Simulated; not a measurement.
Records of electronic-structure calculations.

**CeZnS3 (model cell, started as cubic perovskite with Ce in the octahedra): from the cell to its phonons**

Symmetry: Pm-3m, No. 221, cubic system. Conventional cell: a = 5.220 Å, b = 5.220 Å, c = 5.220 Å, α = 90.00°, β = 90.00°, γ = 90.00°. Nearest to Zn lie 12 S at 3.69 Å. Ce has 6 S at 2.61 Å nearest. Nearest to S lie 2 Ce at 2.61 Å. Farther neighbours and most contacts between anions are not listed.

```xyz
5
Lattice="5.2202 0.0000 0.0000 0.0000 5.2202 0.0000 0.0000 0.0000 5.2202" Properties=species:S:1:pos:R:3 pbc="T T T"
Zn    0.0000    0.0000    0.0000
Ce    2.6101    2.6101    2.6101
S     2.6101    2.6101    0.0000
S     2.6101    0.0000    2.6101
S     0.0000    2.6101    2.6101
```

| Item | Value |
| --- | --- |
| method | DFT PBEsol, scalar-relativistic, plane waves, PAW; PAW set soft_1 |
| program | unnamed code |
| settings of one run | cutoff 420 eV, 8×8×8 k-mesh, 2×2×2 q-mesh, Methfessel-Paxton occupations, smearing width 0.2 eV, PAW set soft 1 |
| cost | 2 runs, 6 min in all on 4 threads of Arm Neoverse V1, shared host (the runs of this entry) |
| notes | The structure was built from a prototype and need not be the compound’s stable phase. The program’s warnings: vibrations at or below zero. With no gap, or one that is small against the smearing, the frequencies hang on the k mesh and the smearing, most of all near Kohn anomalies. The phonon runs are without spin polarisation, although Ce often carries a moment. The 4f shell is treated without a U, so valence and screening may be off. Spin-orbit coupling is left out, which can matter for the heavy elements here. The PAW files were made for PBE and serve the other functionals too. The starting cell was built on a prototype and not taken from a measurement, so the phase need not exist. These are harmonic frequencies at zero temperature: anharmonic shifts, linewidths and thermal expansion are left out. |
| space group (within 0.01 Å) | Pm-3m |
| volume per atom | 28.5 Å³ |
| electronic character | no gap on this mesh |
| highest optical mode at the zone centre (no LO-TO term) | 326 cm⁻¹ |
| lowest optical zone-centre mode | -103 cm⁻¹ |
| lowest mode on the q mesh (acoustic modes at Γ apart) | -134 cm⁻¹ |
| highest frequency on the path or at a solved wavevector | 400 cm⁻¹ |
| imaginary modes on the 2×2×2 q mesh | yes |

Modes are clearly imaginary (beyond 10i cm⁻¹) at 4 of the 4 irreducible wavevectors, most at q = (0, -0.5, -0.5) (134.0i cm⁻¹), so this structure is not a minimum of the energy. The optical modes at Γ span -103 to 326 cm⁻¹ (negative means imaginary).

[Logs are printed without paths, hosts, clocks, repeated set-up lines and the standing remarks that a program may print on its own settings, such as how far it seeks lower states.]

[Hosts, paths, dates, database ids (printed as entryN), source tags and the programs' standing remarks are cut or masked in the printed files.]
